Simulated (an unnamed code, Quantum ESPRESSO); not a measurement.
# Fe(100), 7 layers: vacuum level and surface dipole, part 4 of 7

Wanted: work functions and the surface dipole of Fe(100), 7 layers at several levels, with their cost.

Quantum ESPRESSO 7.5; plane-wave DFT, PBE, GBRV ultrasoft pseudopotentials; geometry and cross-check by the unnamed code with PAW datasets.

So far. Step 6 (Density by pp.x): The density integrates to 112.000 electrons, as the 112 of the input ask. Step 7 (Projected density of states): The atomic orbitals miss 0.4 % of the occupied states; for empty states the projections can miss much more.

## 8. SCF with pw.x: open boundaries by the effective screening medium

Open boundaries by another road: assume_isolated = 'esm' with bc1, the slab centred on z = 0.

File esm.in:

```
&control
  prefix = 'esm'
  outdir = './out'
  pseudo_dir = './pseudo'
  calculation = 'scf'
  tprnfor = .true.
/
&system
  ibrav = 0
  nat = 7
  ntyp = 1
  ecutwfc = 40
  ecutrho = 200
  occupations = 'smearing'
  smearing = 'mv'
  degauss = 0.02
  assume_isolated = 'esm'
  esm_bc = 'bc1'
  nspin = 2
  starting_magnetization(1) = 0.42
/
&electrons
  conv_thr = 1e-07
  mixing_beta = 0.4
  electron_maxstep = 120
  mixing_mode = 'local-TF'
/
ATOMIC_SPECIES
  Fe  55.8450  fe_pbe_v1.5.uspp.F.UPF
CELL_PARAMETERS angstrom
  2.87000000000000 0.00000000000000 0.00000000000000
  0.00000000000000 2.87000000000000 0.00000000000000
  0.00000000000000 0.00000000000000 24.61000000000000
ATOMIC_POSITIONS crystal
  Fe  0.000000000000 0.000000000000 -0.171122095654
  Fe  0.500000000000 0.500000000000 -0.116377261181
  Fe  0.000000000000 0.000000000000 -0.058309632140
  Fe  0.500000000000 0.500000000000 -0.000000001940
  Fe  0.000000000000 0.000000000000 0.058309628260
  Fe  0.500000000000 0.500000000000 0.116377260346
  Fe  0.000000000000 0.000000000000 0.171122095654
K_POINTS automatic
  8 8 1 0 0 0
```

Command:

```sh
> OMP_NUM_THREADS=1 mpirun -n 4 pw.x -nk 4 -in esm.in > esm.out
```

Output:

```text
[banner, memory and clock lines left out]
Program PWSCF v.7.5 starts
[citation notice left out]

[...]
Message from routine setup:
[...]
bravais-lattice index     =            0
     lattice parameter (alat)  =       5.4235  a.u.
     unit-cell volume          =    1367.9556 (a.u.)^3
     number of atoms/cell      =            7
     number of atomic types    =            1
     number of electrons       =       112.00
     number of Kohn-Sham states=           67
     kinetic-energy cutoff     =      40.0000  Ry
     charge density cutoff     =     200.0000  Ry
     scf convergence threshold =      1.0E-07
     mixing beta               =       0.4000
     number of iterations used =            8  local-TF  mixing
     Exchange-correlation=  SLA  PW   PBX  PBC
                           (   1   4   3   4   0   0   0)

     Effective Screening Medium Method
     Boundary Conditions: Vacuum-Slab-Vacuum
     total charge in unit cell        =   0.0000
     grid points for fit at edges     =        4

[...]
PseudoPot. # 1 for Fe read from file:
     ./pseudo/fe_pbe_v1.5.uspp.F.UPF
     Pseudo is Ultrasoft + core correction, Zval = 16.0
     Generated by new atomic code, or converted to UPF format
     Using radial grid of  861 points,  6 beta functions with:
                l(1) =   0
                l(2) =   0
                l(3) =   1
                l(4) =   1
                l(5) =   2
                l(6) =   2
     Q(r) pseudized with  8 coefficients,  rinner =    1.000   1.000   1.000
                                                       1.000   1.000

     atomic species   valence    mass     pseudopotential
     Fe               16.00    55.84500     Fe( 1.00)

     Starting magnetic structure
     atomic species   magnetization
     Fe              0.420

     16 Sym. Ops., with inversion, found

[...]
number of k points=    15  Marzari-Vanderbilt smearing, width (Ry)=  0.0200
[...]
Dense  grid:    65409 G-vectors     FFT dimensions: (  25,  25, 216)

     Smooth grid:    46807 G-vectors     FFT dimensions: (  24,  24, 192)

     Check: negative core charge=   -0.000037
     Generating pointlists ...
     new r_m :   0.3501 (alat units)  1.8988 (a.u.) for type    1

     Initial potential from superposition of free atoms

     starting charge     105.0000, renormalised to     112.0000

     negative rho (up, down):  3.601E-04 1.471E-04
     Starting wfcs are   91 randomized atomic wfcs

     Self-consistent Calculation

     iteration #  1     ecut=    40.00 Ry     beta= 0.40
     Davidson diagonalization with overlap
     ethr =  1.00E-02,  avg # of iterations =  4.9

     negative rho (up, down):  8.815E-03 8.309E-03

     total energy              =   -1750.99225069 Ry
     estimated scf accuracy    <      15.65075670 Ry

     total magnetization       =    21.57 Bohr mag/cell
     absolute magnetization    =    22.20 Bohr mag/cell

     iteration #  2     ecut=    40.00 Ry     beta= 0.40
[...]
negative rho (up, down):  1.720E-02 2.848E-02

[...]
total energy              =   -1749.19379123 Ry
     estimated scf accuracy    <       6.02368005 Ry

     total magnetization       =    21.24 Bohr mag/cell
     absolute magnetization    =    21.87 Bohr mag/cell

     iteration #  3     ecut=    40.00 Ry     beta= 0.40
[...]
negative rho (up, down):  1.546E-02 2.118E-02

[...]
total energy              =   -1752.17735497 Ry
     estimated scf accuracy    <       4.88497057 Ry

     total magnetization       =    17.52 Bohr mag/cell
     absolute magnetization    =    17.97 Bohr mag/cell

     iteration #  4     ecut=    40.00 Ry     beta= 0.40
[...]
negative rho (up, down):  1.479E-02 1.935E-02

[...]
total energy              =   -1752.29722361 Ry
     estimated scf accuracy    <       1.57545679 Ry

     total magnetization       =    18.44 Bohr mag/cell
     absolute magnetization    =    19.12 Bohr mag/cell

     iteration #  5     ecut=    40.00 Ry     beta= 0.40
[...]
negative rho (up, down):  1.623E-02 2.201E-02

[...]
total energy              =   -1752.47413200 Ry
     estimated scf accuracy    <       1.39972609 Ry

     total magnetization       =    18.43 Bohr mag/cell
     absolute magnetization    =    19.18 Bohr mag/cell

     iteration #  6     ecut=    40.00 Ry     beta= 0.40
[...]
negative rho (up, down):  5.783E-03 6.085E-03

[...]
total energy              =   -1751.83650124 Ry
     estimated scf accuracy    <       1.80617654 Ry

     total magnetization       =    18.37 Bohr mag/cell
     absolute magnetization    =    19.12 Bohr mag/cell

[...]
iteration # 29     ecut=    40.00 Ry     beta= 0.40
[...]
negative rho (up, down):  4.256E-04 9.408E-04

[...]
total energy              =   -1752.24074809 Ry
     estimated scf accuracy    <       0.00000192 Ry

     total magnetization       =    18.07 Bohr mag/cell
     absolute magnetization    =    18.99 Bohr mag/cell

     iteration # 30     ecut=    40.00 Ry     beta= 0.40
[...]
negative rho (up, down):  4.185E-04 9.328E-04

[...]
total energy              =   -1752.24075931 Ry
     estimated scf accuracy    <       0.00000037 Ry

     total magnetization       =    18.07 Bohr mag/cell
     absolute magnetization    =    18.99 Bohr mag/cell

     iteration # 31     ecut=    40.00 Ry     beta= 0.40
[...]
negative rho (up, down):  4.170E-04 9.310E-04

[...]
total energy              =   -1752.24076126 Ry
     estimated scf accuracy    <       0.00000023 Ry

     total magnetization       =    18.07 Bohr mag/cell
     absolute magnetization    =    18.99 Bohr mag/cell

     iteration # 32     ecut=    40.00 Ry     beta= 0.40
[...]
negative rho (up, down):  4.232E-04 9.371E-04

     Magnetic moment per site  (integrated on atomic sphere of radius R)
     atom   1 (R=0.350)  charge= 14.1922  magn=  2.9608
     atom   2 (R=0.350)  charge= 14.3494  magn=  2.3791
     atom   3 (R=0.350)  charge= 14.3084  magn=  2.5080
     atom   4 (R=0.350)  charge= 14.3103  magn=  2.4007
     atom   5 (R=0.350)  charge= 14.3084  magn=  2.5080
     atom   6 (R=0.350)  charge= 14.3494  magn=  2.3791
     atom   7 (R=0.350)  charge= 14.1922  magn=  2.9608

[...]
End of self-consistent calculation

 ------ SPIN UP ------------

          k = 0.0000 0.0000 0.0000 (  5909 PWs)   bands (ev):

   -92.7227 -92.7227 -92.0871 -92.0748 -91.9273 -91.9231 -91.9137 -58.9199
   -58.9199 -58.6678 -58.6678 -58.6678 -58.6678 -58.1562 -58.1445 -58.1438
   -58.1438 -58.1070 -58.1070 -57.9660 -57.9540 -57.9540 -57.9326 -57.9326
   -57.9043 -57.8804 -57.8804 -57.8700 -11.9881 -11.1922  -9.8250  -8.5769
    -8.5630  -8.5033  -8.3648  -8.2748  -8.0525  -7.7627  -7.0330  -6.4877
    -6.4877  -6.4874  -6.4874  -6.3390  -6.2566  -6.2272  -6.2272  -6.1994
    -6.0536  -6.0536  -5.8723  -5.8550  -5.8369  -5.5583  -5.4807  -5.4807
    -5.3740  -5.1347  -4.8997  -4.8143  -4.8143  -4.7610  -4.5854  -4.3441
    -4.2075  -4.2075  -4.0501

          k = 0.0000 0.1250 0.0000 (  5889 PWs)   bands (ev):

   -92.7219 -92.7219 -92.0843 -92.0733 -91.9269 -91.9236 -91.9152 -58.9204
   -58.9204 -58.6762 -58.6762 -58.6657 -58.6657 -58.1671 -58.1633 -58.1368
   -58.1361 -58.1165 -58.1029 -57.9721 -57.9546 -57.9507 -57.9368 -57.9199
   -57.9194 -57.8872 -57.8735 -57.8718 -11.6810 -10.9077  -9.5979  -8.4632
    -8.4471  -8.3702  -8.2936  -8.1244  -8.0092  -7.6529  -7.0314  -6.6674
    -6.6187  -6.5973  -6.5899  -6.4960  -6.4481  -6.4339  -6.2891  -6.2209
    -6.0916  -5.8083  -5.7882  -5.6888  -5.6207  -5.5590  -5.4411  -5.4127
    -5.1289  -5.0913  -4.9951  -4.9789  -4.9403  -4.6010  -4.5077  -4.4574
    -4.4367  -4.1021  -4.0373

[...]
the Fermi energy is    -3.8743 ev

!    total energy              =   -1752.24074304 Ry
     estimated scf accuracy    <       0.00000001 Ry
     smearing contrib. (-TS)   =       0.00345577 Ry
     internal energy E=F+TS    =   -1752.24419881 Ry

     The total energy is F=E-TS. E is the sum of the following terms:
     one-electron contribution =   32421.54738005 Ry
     hartree contribution      =  -16234.49887848 Ry
     xc contribution           =    -204.49433105 Ry
     ewald contribution        =  -17734.79836932 Ry

     total magnetization       =    18.07 Bohr mag/cell
     absolute magnetization    =    18.99 Bohr mag/cell

     convergence has been achieved in  32 iterations

     negative rho (up, down):  4.232E-04 9.371E-04

     Forces acting on atoms (cartesian axes, Ry/au):

     atom    1 type  1   force =     0.00000000    0.00000000   -0.00133767
     atom    2 type  1   force =     0.00000000    0.00000000   -0.00144564
     atom    3 type  1   force =     0.00000000    0.00000000    0.01099921
     atom    4 type  1   force =     0.00000000    0.00000000    0.00000000
     atom    5 type  1   force =     0.00000000    0.00000000   -0.01099921
     atom    6 type  1   force =     0.00000000    0.00000000    0.00144564
     atom    7 type  1   force =     0.00000000    0.00000000    0.00133767

     Total force =     0.015803     Total SCF correction =     0.000569

[...]
```

Read from the output:

```
Fermi energy                                                   : -3.874 eV
vacuum line at the lower end of the cell, over the Fermi level : 3.874 eV
vacuum line at the upper end of the cell, over the Fermi level : 3.874 eV
```

The potential energy, planar mean oscillates, so the rows of the table below give means over windows of 1.37 Å about each position, cut where the curve ends. Its maxima inside the range that stand out by 2 % of the span (Å: eV): -3.5: -7.07, -2.2: -5.58, -0.7: -5.46, 0.7: -5.46, 2.2: -5.58, 3.5: -7.07. Its minima: -4.2: -17.0, -2.9: -17.0, -1.5: -16.7, 0.0: -16.7, 1.5: -16.7, 2.9: -17.0, 4.2: -17.0.

Electrostatic potential energy of an electron; zero at the Fermi level. The potential energy, planar mean by z; means over each step:

| z (Å) | potential energy, planar mean (eV) |
| --- | --- |
| -11.62 | 3.87 |
| -10.25 | 3.87 |
| -8.88 | 3.87 |
| -7.51 | 3.85 |
| -6.14 | 3.37 |
| -4.77 | -6.69 |
| -3.40 | -12.2 |
| -2.03 | -11.0 |
| -0.66 | -10.8 |
| 0.71 | -10.8 |
| 2.08 | -11.0 |
| 3.45 | -12.2 |
| 4.82 | -5.87 |
| 6.19 | 3.43 |
| 7.56 | 3.86 |
| 8.93 | 3.87 |
| 10.30 | 3.87 |
| 11.67 | 3.87 |

The vacuum levels are read from the outermost 0.7 Å of the cell on either side.

The run needed 32 iterations to bring the estimated error under 1e-07 Ry; the largest force on any atom, held or free, is 0.28 eV/Å. The cell keeps a moment of 18.1 μB.

The upper level is 3.874 eV against 3.873 eV from the periodic run.

(Continued in part 5 of 7.)

[Logs are printed without paths, hosts, clocks, repeated set-up lines and the standing remarks that a program may print on its own settings, such as how far it seeks lower states.]

[Hosts, paths, dates, database ids (printed as entryN), source tags and the programs' standing remarks are cut or masked in the printed files.]

[Maps of the electrostatic potential energy from the unnamed code leave out the sawtooth potential of an applied field or a dipole correction, so their vacuum need not be flat; planar profiles and work functions include it.]
